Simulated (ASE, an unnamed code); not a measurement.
# Localised basis functions on wurtzite SiC, size series (1024 atoms)

Aim: test how closely localised support functions follow the reference on wurtzite SiC, size series (1024 atoms), and at what cost. A setting counts as converged where the r.m.s. difference of forces stays under 1 % of the r.m.s. force.

Program: the unnamed code. Level of theory: Kohn-Sham DFT, PBE, PAW (set soft_2), plane waves. Results are calculated unless marked as measured.

This is a report of a sequence of runs, with most program output left out.

**1. Set-up**

The cell holds 1024 atoms: 512 Si and 512 C. Its edges and angles: a = 24.608 Å, b = 24.608 Å, c = 20.192 Å, α = 90.0°, β = 90.0°, γ = 120.0°. It derives from SiC (wurtzite), repeated 8×8×4. Wurtzite SiC (a = 3.076 Å, c = 5.048 Å), 8 x 8 x 4 conventional cells; every coordinate displaced by a Gaussian of 0.08 Å.

Limits known from the start: The Brillouin zone is sampled at Γ only, in a cell whose shortest periodic width is 20 Å.

**2. Plane-wave single point**

The first run fixes the reference, at a cutoff of 420 eV.

File input.yaml:

```yaml
crystal:
  lattice:
    - [24.608, 0.0, 0.0]
    - [-12.304, 21.31115, 0.0]
    - [0.0, 0.0, 20.192]
  atoms:
    - { symbol: Si, position: [0.0045, 0.00157, 0.00102] }
    - { symbol: C, position: [0.03936, 0.08556, 0.03244] }
    - { symbol: Si, position: [0.04096, 0.0854, 0.12701] }
    - { symbol: C, position: [0.00251, 0.00342, 0.15378] }
    - { symbol: Si, position: [0.0005, 0.00216, 0.24617] }
    - { symbol: C, position: [0.04575, 0.08595, 0.28014] }
    - { symbol: Si, position: [0.0481, 0.09296, 0.37577] }
    - { symbol: C, position: [0.00084, 0.00178, 0.40713] }
    - { symbol: Si, position: [0.00671, 0.00168, 0.50515] }
    - { symbol: C, position: [0.04639, 0.07888, 0.53231] }
    - { symbol: Si, position: [0.04136, 0.08021, 0.62669] }
    - { symbol: C, position: [0.00046, 0.99902, 0.65908] }
    - { symbol: Si, position: [0.00122, 0.00576, 0.75316] }
    - { symbol: C, position: [0.03782, 0.08392, 0.77901] }
    - { symbol: Si, position: [0.03592, 0.08102, 0.87992] }
    - { symbol: C, position: [0.00283, 0.00531, 0.91066] }
    - { symbol: Si, position: [0.99775, 0.13072, 4.0e-05] }
    - { symbol: C, position: [0.02861, 0.20047, 0.03116] }
    - { symbol: Si, position: [0.03952, 0.20782, 0.13379] }
    - { symbol: C, position: [0.99801, 0.12577, 0.15358] }
    - { symbol: Si, position: [0.00537, 0.13163, 0.24691] }
    - { symbol: C, position: [0.0386, 0.19852, 0.28667] }
    - { symbol: Si, position: [0.03702, 0.2078, 0.36877] }
    - { symbol: C, position: [0.99594, 0.12701, 0.40979] }
    - { symbol: Si, position: [0.00055, 0.12663, 0.49461] }
    - { symbol: C, position: [0.04835, 0.20481, 0.5305] }
    - { symbol: Si, position: [0.03338, 0.20381, 0.62961] }
    - { symbol: C, position: [0.00134, 0.1308, 0.66106] }
    - { symbol: Si, position: [0.99141, 0.12106, 0.75058] }
    - { symbol: C, position: [0.0455, 0.21384, 0.78755] }
    - { symbol: Si, position: [0.04776, 0.21676, 0.88246] }
    - { symbol: C, position: [0.00587, 0.12725, 0.90825] }
    [... 986 atom lines left out ...]
    - { symbol: Si, position: [0.92011, 0.95494, 0.62072] }
    - { symbol: C, position: [0.8751, 0.87524, 0.65979] }
    - { symbol: Si, position: [0.87487, 0.87097, 0.75781] }
    - { symbol: C, position: [0.91677, 0.95992, 0.78012] }
    - { symbol: Si, position: [0.91242, 0.94939, 0.87499] }
    - { symbol: C, position: [0.879, 0.88404, 0.90248] }
kpoints:
  mp_grid: { grid: [1, 1, 1] }
hamiltonian:
  xc: pbe
scf:
  occupations: { method: fixed }
output:
  forces: true
  stress: true
  populations: true
  dos:
    method: { smearing: { sigma: 0.08 } }
    de: 0.1
    projected: { site_lists: { C: [C], Si: [Si] } }
  eigenvalues: true
```

On the command line:

```sh
dft run input.yaml --threads 32 --pin off --max-ram 143360MiB --backend cuda --events-out ev --progress --plain --runs-dir out
```

Elapsed: 20 s, on 1 × NVIDIA GB200 with 32 threads of Arm Neoverse V2, shared host; peak memory 8.7 GiB; 72 s of CPU time.

That memory is the host's; the program planned up to 78.4 GiB on the GPU. Forces of this run were stored rounded, and per-atom blocks of the log weren't kept.

Numbers from this run:

- free energy: -453973.7573 eV
- free energy per atom: -443.3337 eV/atom
- SCF cycles: 9
- pressure: 9.247 GPa
- r.m.s. force component: 2.564 eV/Å
- longest force: 23.89 eV/Å
- Fermi energy: 10.23 eV
- gap (highest filled to lowest empty level): 1.349 eV
- spilling of the projection: 0.01045

The r.m.s. force component of 2.6 eV/Å sets the scale for the differences below.

**3. Support functions medium**

With localised support functions most steps grow linearly with size, though the diagonalisation grows faster unless the density matrix is cut; this run measures error and cost at this size. The level medium gives here a grid of 108×108×90 points and a radius of 3.44 Å.

This step: Kohn-Sham DFT, PBE, PAW (set soft_2), localised support functions (medium) (unnamed code).

input.yaml, the sections that differ from step 2:

```yaml
scf:
  occupations: { method: fixed }
  eigensolver: { kind: { support_functions: { accuracy: medium } } }
  max_iter: 150
output:
  forces: true
  eigenvalues: true
# crystal, kpoints, hamiltonian: as in step 2
```

Elapsed: 11 s, on 1 × NVIDIA GB200 with 32 threads; peak memory 3 GiB.

That memory is the host's; the program planned up to 16.2 GiB on the GPU.

The program notes that the band table was not solved further than the SCF left it and it switched symmetry off.

Keys that differ from the reference: support_functions.accuracy = "medium" and scf.max_iter = 150.

Forces differ from the reference by 0.58 meV/Å r.m.s., 0.022 % of their size, well within a tolerance of 1 %; the energy by -1.8 meV/atom.

**4. Truncated density matrix**

Cutting the density matrix at a range is meant to remove the step that grows fastest with size; it needs a cell with a gap.

This step: Kohn-Sham DFT, PBE, PAW (set soft_2), localised support functions (medium), truncated density matrix (unnamed code).

input.yaml, the sections that differ from step 3:

```yaml
scf:
  occupations: { method: fixed }
  eigensolver:
    kind:
      support_functions: { accuracy: medium, density_matrix: { truncated: {} } }
  max_iter: 150
output:
  forces: true
# crystal, kpoints, hamiltonian: as in step 3
```

Run time: 9.6 s. Hardware: 1 × NVIDIA GB200 with 32 threads; peak memory 2.6 GiB; 30 s of CPU time.

That memory is the host's; the program planned up to 19.3 GiB on the GPU.

The program notes that the search for missed states was only partial.

Keys that differ from the reference: support_functions.accuracy = "medium", support_functions.density_matrix.truncated = {} and scf.max_iter = 150.

Forces differ from the reference by 0.59 meV/Å r.m.s., 0.023 % of their size, well within a tolerance of 1 %; the energy by -1.8 meV/atom.

**5. The ladder side by side**

Differences are against the plane-wave reference (Kohn-Sham DFT, PBE, PAW (set soft_2), plane waves), whose r.m.s. force component is 2.56 eV/Å. Energies are set beside the reference only for runs with its functional, potentials and electron count. Times are for 1 × NVIDIA GB200 with 32 threads of Arm Neoverse V2, shared host. The reference's time includes the DOS and the stress, which some other runs skip.

| run | Δ force, r.m.s. (meV/Å) | share of r.m.s. force (%) | Δ energy (meV/atom) | Δ gap (eV) | cycles | time | host memory (GiB) | planned on the GPU (GiB) |
| --- | --- | --- | --- | --- | --- | --- | --- | --- |
| reference | - | - | - | - | 9 | 20 s | 8.7 | 78 |
| support functions medium | 0.576 | 0.0225 | -1.76 | -4.0e-4 | 10 | 11 s | 3.0 | 16 |
| truncated density matrix | 0.59 | 0.023 | -1.76 | - | 10 | 9.6 s | 2.6 | 19 |

**6. The reference in detail**

With the settings judged, the reference run is read for its physics.

Length of the force by element:

| element | coordination | atoms | mean length of the force (eV/Å) | spread | least | most |
| --- | --- | --- | --- | --- | --- | --- |
| C | all | 512 | 3.73 | 2.24 | 0.412 | 20.3 |
| Si | all | 512 | 3.91 | 2.28 | 0.337 | 23.9 |

Löwdin charges by element (they lack the spilled electrons, 0.042 e an atom on average):

| element | coordination | atoms | mean charge (e) | spread | least | most |
| --- | --- | --- | --- | --- | --- | --- |
| C | all | 512 | -0.994 | 0.0363 | -1.17 | -0.909 |
| Si | all | 512 | 1.08 | 0.0414 | 0.920 | 1.18 |

States in the cell by windows of 1 eV, zero at the Fermi level; some projections on atomic orbitals stand beside the total:

| from (eV) | to (eV) | total | C p | Si p | Si s | C s |
| --- | --- | --- | --- | --- | --- | --- |
| -14 | -13 | 199.1 | 15.5 | 56.6 | 45.3 | 80.5 |
| -13 | -12 | 243.5 | 17.0 | 72.0 | 43.7 | 109.4 |
| -12 | -11 | 246.0 | 12.7 | 81.1 | 25.7 | 125.1 |
| -11 | -10 | 83.1 | 3.9 | 28.7 | 5.4 | 44.7 |
| -10 | -9 | 51.9 | 25.7 | 10.4 | 13.1 | 2.5 |
| -9 | -8 | 260.5 | 130.0 | 42.2 | 72.3 | 14.8 |
| -8 | -7 | 290.4 | 142.0 | 56.6 | 60.8 | 29.3 |
| -7 | -6 | 270.5 | 139.3 | 73.8 | 31.7 | 23.8 |
| -6 | -5 | 364.1 | 202.8 | 102.7 | 29.1 | 26.5 |
| -5 | -4 | 386.9 | 232.6 | 113.0 | 20.6 | 17.0 |
| -4 | -3 | 475.7 | 309.9 | 129.8 | 15.9 | 13.9 |
| -3 | -2 | 519.2 | 362.0 | 125.9 | 12.1 | 10.9 |
| -2 | -1 | 342.7 | 258.4 | 66.9 | 4.9 | 5.1 |
| -1 | 0 | 107.9 | 88.5 | 13.9 | 1.0 | 1.2 |
| 0 | 1 | 2.1 | 1.7 | 0.2 | 0.0 | 0.0 |
| 1 | 2 | 29.2 | 5.5 | 13.5 | 2.3 | 2.8 |
| 2 | 3 | 200.2 | 33.8 | 87.3 | 17.8 | 27.5 |
| 3 | 4 | 332.8 | 55.8 | 141.3 | 34.3 | 43.5 |
| 4 | 5 | 351.6 | 57.2 | 145.1 | 45.8 | 38.8 |

The curve was stored every 0.10 eV, coarse against its broadening of 0.08 eV, so these counts are rough.

With fixed occupations the program's Fermi level is the highest filled level; weight inside the gap is the broadening of levels at its edges.

Between -17 and -14 eV lie 252 more states.

Not all projections were asked for or kept, so they needn't add up to the total.

The levels nearest the highest filled one (over half full), pooled over k-points and spins:

| level less the highest filled one (eV) | occupation |
| --- | --- |
| -0.279 | 2 |
| -0.242 | 2 |
| -0.227 | 2 |
| -0.119 | 2 |
| -0.102 | 2 |
| 0 | 2 |
| 1.35 | 0 |
| 1.43 | 0 |
| 1.45 | 0 |
| 1.45 | 0 |
| 1.62 | 0 |
| 1.66 | 0 |

Mean Löwdin charges: C -0.99, Si +1.08 e (they miss 1.0 % of the electrons, so they add up to more than the cell's charge).

**7. Local order**

Bonds and neighbours are counted at the geometry of the runs.

Density 3.22 g/cm³, 10.34 Å³ an atom.

Pair distribution functions g(r), in bins of 0.1 Å:

| r (Å) | total | C-C | C-Si | Si-Si |
| --- | --- | --- | --- | --- |
| 1.45 | 0.02 | 0.00 | 0.03 | 0.00 |
| 1.55 | 0.04 | 0.00 | 0.08 | 0.00 |
| 1.65 | 0.42 | 0.00 | 0.83 | 0.00 |
| 1.75 | 1.72 | 0.00 | 3.44 | 0.00 |
| 1.85 | 3.14 | 0.00 | 6.28 | 0.00 |
| 1.95 | 2.62 | 0.00 | 5.23 | 0.00 |
| 2.05 | 1.10 | 0.00 | 2.20 | 0.00 |
| 2.15 | 0.21 | 0.00 | 0.42 | 0.00 |
| 2.25 | 0.02 | 0.00 | 0.04 | 0.00 |
| 2.35 | 0.00 | 0.00 | 0.00 | 0.00 |
| 2.45 | 0.00 | 0.00 | 0.00 | 0.00 |
| 2.55 | 0.00 | 0.00 | 0.00 | 0.00 |
| 2.65 | 0.00 | 0.01 | 0.00 | 0.01 |
| 2.75 | 0.08 | 0.12 | 0.00 | 0.19 |
| 2.85 | 0.52 | 1.05 | 0.02 | 1.01 |
| 2.95 | 2.06 | 4.01 | 0.11 | 4.01 |
| 3.05 | 3.67 | 7.02 | 0.41 | 6.83 |
| 3.15 | 3.15 | 5.73 | 0.54 | 5.81 |
| 3.25 | 1.48 | 2.39 | 0.49 | 2.53 |
| 3.35 | 0.46 | 0.44 | 0.50 | 0.40 |
| 3.45 | 0.84 | 0.07 | 1.62 | 0.04 |
| 3.55 | 1.68 | 0.01 | 3.35 | 0.00 |
| 3.65 | 1.83 | 0.00 | 3.66 | 0.00 |
| 3.75 | 0.91 | 0.00 | 1.82 | 0.00 |
| 3.85 | 0.23 | 0.00 | 0.45 | 0.00 |
| 3.95 | 0.03 | 0.00 | 0.05 | 0.01 |
| 4.05 | 0.04 | 0.07 | 0.01 | 0.07 |
| 4.15 | 0.27 | 0.42 | 0.15 | 0.36 |
| 4.25 | 0.97 | 1.16 | 0.73 | 1.24 |
| 4.35 | 1.67 | 1.76 | 1.60 | 1.71 |
| 4.45 | 1.49 | 1.26 | 1.70 | 1.32 |
| 4.55 | 0.92 | 0.47 | 1.39 | 0.42 |
| 4.65 | 0.91 | 0.07 | 1.74 | 0.07 |
| 4.75 | 1.13 | 0.03 | 2.24 | 0.02 |
| 4.85 | 0.83 | 0.09 | 1.56 | 0.11 |
| 4.95 | 0.40 | 0.35 | 0.46 | 0.33 |
| 5.05 | 0.38 | 0.71 | 0.06 | 0.67 |
| 5.15 | 0.71 | 1.44 | 0.01 | 1.39 |
| 5.25 | 1.44 | 2.82 | 0.00 | 2.92 |
| 5.35 | 1.79 | 3.50 | 0.05 | 3.53 |
| 5.45 | 1.24 | 2.16 | 0.35 | 2.10 |
| 5.55 | 0.78 | 0.56 | 0.99 | 0.58 |
| 5.65 | 0.93 | 0.24 | 1.63 | 0.24 |
| 5.75 | 1.00 | 0.78 | 1.23 | 0.75 |

Bonds by pair of elements; cutoffs follow the first minimum of g(r), held within bounds set by covalent radii, and pairs that aren't listed don't count as bonded (cutoffs were set anew for this text, so counts can differ from the run's own analysis):

| pair A-B | cutoff (Å) | bonds | mean length (Å) | spread (Å) | shortest (Å) | B about A | A about B |
| --- | --- | --- | --- | --- | --- | --- | --- |
| C-Si | 2.28 | 2047 | 1.89 | 0.112 | 1.44 | 4.00 | 4.00 |

How many atoms have how many bonded neighbours:

| element | mean | 3 | 4 |
| --- | --- | --- | --- |
| C | 4.00 | 1 | 511 |
| Si | 4.00 | 1 | 511 |

Rings of the network by King's shortest-path rule, up to 12 atoms, one path for each pair of neighbours; H, halogens, alkali and alkaline-earth atoms are left out, and the last column divides by all other atoms, bonded or not:

| ring size (atoms) | rings | per network atom |
| --- | --- | --- |
| 6 | 1986 | 1.94 |
| 8 | 2 | 0.002 |

For some of the pairs, g(r) has its first main peak near 3.08 Å (C-C), 1.88 Å (C-Si) and 3.08 Å (Si-Si). Counting bonds as in the table, 99 % of C atoms have 4 and 99 % of Si atoms have 4 bonded neighbours. Rings of 6 atoms are the most common (100 % of those counted); sizes run from 6 to 8.

The surroundings of Si857, picked at random, nearest first, numbered as they follow in the input and with coordinates relative to it.

| atom | x | y | z | distance (Å) | bonds |
| --- | --- | --- | --- | --- | --- |
| Si857 | 0.00 | 0.00 | 0.00 | 0.00 | 4 |
| C842 | 1.27 | -1.02 | 0.68 | 1.76 | 4 |
| C858 | -0.14 | 1.60 | 0.82 | 1.80 | 4 |
| C856 | -0.15 | -0.03 | -1.89 | 1.89 | 4 |
| C714 | -1.66 | -0.98 | 0.68 | 2.04 | 4 |
| Si1001 | 1.28 | 2.62 | 0.10 | 2.92 | 4 |
| Si855 | -0.12 | 1.80 | -2.37 | 2.98 | 4 |
| Si985 | 3.01 | -0.08 | 0.04 | 3.01 | 4 |

The column of bonds counts only the pairs C-Si within 2.28 Å; other neighbours, such as metal atoms beside each other in a compound, aren't counted, and periodic images can show an atom twice.

**8. Outcome**

* free energy per atom: -443.3337 eV/atom
* density: 3.219 g/cm³
* pressure: 9.247 GPa
* r.m.s. force component: 2.564 eV/Å
* gap (highest filled to lowest empty level): 1.349 eV
* wall time of the 3 DFT runs: 41 s

Against plane waves at 420 eV, the forces differ by 0.58 meV/Å (0.022 %) with support functions medium. Differences between support functions and plane waves include what basis error the plane-wave run still has.

The highest filled and lowest empty levels differ by 1.35 eV (at Γ alone); a semilocal functional tends to put such gaps too low. Counting bonds as in the table, 99 % of C atoms have 4 and 99 % of Si atoms have 4 bonded neighbours.

**Limits.** The geometry was built by rule, was displaced at random and isn't relaxed at this level: its force components are 2.6 eV/Å r.m.s. The pressure of 9.2 GPa belongs to a cell and atoms that aren't relaxed at this level.

[Logs are printed without paths, hosts, clocks, repeated set-up lines and the standing remarks that a program may print on its own settings, such as how far it seeks lower states.]

[Hosts, paths, dates, database ids (printed as entryN), source tags and the programs' standing remarks are cut or masked in the printed files.]
